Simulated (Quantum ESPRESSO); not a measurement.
Entries from a set of simulations; values are calculated unless marked as measured.

```
! title: two Cr on Al sites of AlN, 3.07 Å apart: which magnetic order is lowest
! method: PBE; plane waves with GBRV 1.5 PBE potentials, no spin-orbit coupling (and 1 further level or step)
! program: Quantum ESPRESSO 7.5
! settings of one run: GBRV 1.5 PBE, cutoff 544.23 eV, 5×5×5 k-mesh, 64 bands, fermi-dirac occupations, smearing width 0.05 eV, collinear spin, SCF threshold 3.20e-8, mesh matched on, starting moments on Cr, summing to 8 μB
! cost: 2 runs, 3.5 min in all on 4 MPI ranks of Intel Xeon Platinum 8488C (Sapphire Rapids), shared host (the runs of this entry)
! notes: The run is spin-polarised, with a total moment of 6.00 μB a cell (absolute 6.39). The cell was built by rule and the atoms were not relaxed, which can move these energies.
! lowest state found: ferromagnetic (from ferro ++)
! largest site moment: 2.13 μB
! next state with moments: antiferromagnetic, 65.0 meV a seeded atom higher
CELL_PARAMETERS angstrom
6.22400 0.00000 0.00000
-3.11200 5.39014 0.00000
0.00000 0.00000 4.98200
ATOMIC_POSITIONS crystal
Cr 0.16667 0.33333 0.00000
Cr 0.33333 0.16667 0.50000
N 0.16667 0.33333 0.38200
N 0.33333 0.16667 0.88200
Al 0.16667 0.83333 0.00000
Al 0.33333 0.66667 0.50000
N 0.16667 0.83333 0.38200
N 0.33333 0.66667 0.88200
Al 0.66667 0.33333 0.00000
Al 0.83333 0.16667 0.50000
N 0.66667 0.33333 0.38200
N 0.83333 0.16667 0.88200
Al 0.66667 0.83333 0.00000
Al 0.83333 0.66667 0.50000
N 0.66667 0.83333 0.38200
N 0.83333 0.66667 0.88200
```

[Logs and program files are shortened in this print: banners, set-up blocks, solver, clock and traceback lines can be left out without a mark of their own.]

[Logs are printed without paths, hosts, clocks, repeated set-up lines and the standing remarks that a program may print on its own settings, such as how far it seeks lower states.]

[Hosts, paths, dates, database ids (printed as entryN), source tags and the programs' standing remarks are cut or masked in the printed files.]

[Where a cell is said to come from a database of computed structures, the database is the Materials Project.]
